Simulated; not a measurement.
Entries from a set of simulations; values are calculated unless marked as measured.

```
! title: Simulated STM of Cu(211)
! method: plane-wave DFT, r2SCAN, built-in PAW; Tersoff-Hamann images (and 3 further levels or steps)
! program: unnamed code
! settings of one run: cutoff 500 eV, 24×10×1 k-mesh, Fermi-Dirac occupations, smearing width 0.05 eV, surface Cu(211), biases (-0.3, -1, -2, 0.3, 1, 2) V, heights (3, 4.5) Å, PAW set soft 2
! cost: 6 runs, 52 min in all on 4 threads of Arm Neoverse V1, shared host (the runs of this entry)
! notes: The program’s warnings: published levels not confirmed and xc potential rough in thin density. The in-plane cell was held at the value typed in, not relaxed.
! work function: 4.55 eV
! filled states, sample bias -0.3 V, setpoint the mean density at 3 Å: corrugation 0.60 Å, highest over Cu
! filled states, sample bias -0.3 V, setpoint the mean density at 4.5 Å: corrugation 0.36 Å, highest over Cu
! filled states, sample bias -1 V, setpoint the mean density at 3 Å: corrugation 0.57 Å, highest over Cu
! filled states, sample bias -1 V, setpoint the mean density at 4.5 Å: corrugation 0.35 Å, highest over Cu
! filled states, sample bias -2 V, setpoint the mean density at 3 Å: corrugation 0.65 Å, highest over Cu
! filled states, sample bias -2 V, setpoint the mean density at 4.5 Å: corrugation 0.40 Å, highest over Cu
! empty states, sample bias +0.3 V, setpoint the mean density at 3 Å: corrugation 0.67 Å, highest over Cu
! empty states, sample bias +0.3 V, setpoint the mean density at 4.5 Å: corrugation 0.48 Å, highest over Cu
! empty states, sample bias +1 V, setpoint the mean density at 3 Å: corrugation 0.72 Å, highest over Cu
! empty states, sample bias +1 V, setpoint the mean density at 4.5 Å: corrugation 0.54 Å, highest over Cu
! empty states, sample bias +2 V, setpoint the mean density at 3 Å: corrugation 0.84 Å, highest over Cu
! empty states, sample bias +2 V, setpoint the mean density at 4.5 Å: corrugation 0.60 Å, highest over Cu
CELL_PARAMETERS angstrom
2.55266 0.00000 0.00000
0.00000 6.25270 0.00000
0.00000 0.00000 25.84266
ATOMIC_POSITIONS crystal
Cu 0.50000 0.00000 0.32891
Cu 0.00000 0.66667 0.35743
Cu 0.50000 0.33333 0.38594
Cu 0.00000 0.00000 0.41446
Cu 0.50000 0.66318 0.44160
Cu 0.00000 0.33105 0.47017
Cu 0.50000 0.99673 0.49758
Cu 0.00000 0.66312 0.52613
Cu 0.50000 0.33224 0.55392
Cu 0.00000 0.99365 0.58071
Cu 0.50000 0.66470 0.61190
Cu 0.00000 0.33580 0.63686
Cu 0.50000 0.01074 0.66055
```

[Logs are printed without paths, hosts, clocks, repeated set-up lines and the standing remarks that a program may print on its own settings, such as how far it seeks lower states.]

[Hosts, paths, dates, database ids (printed as entryN), source tags and the programs' standing remarks are cut or masked in the printed files.]
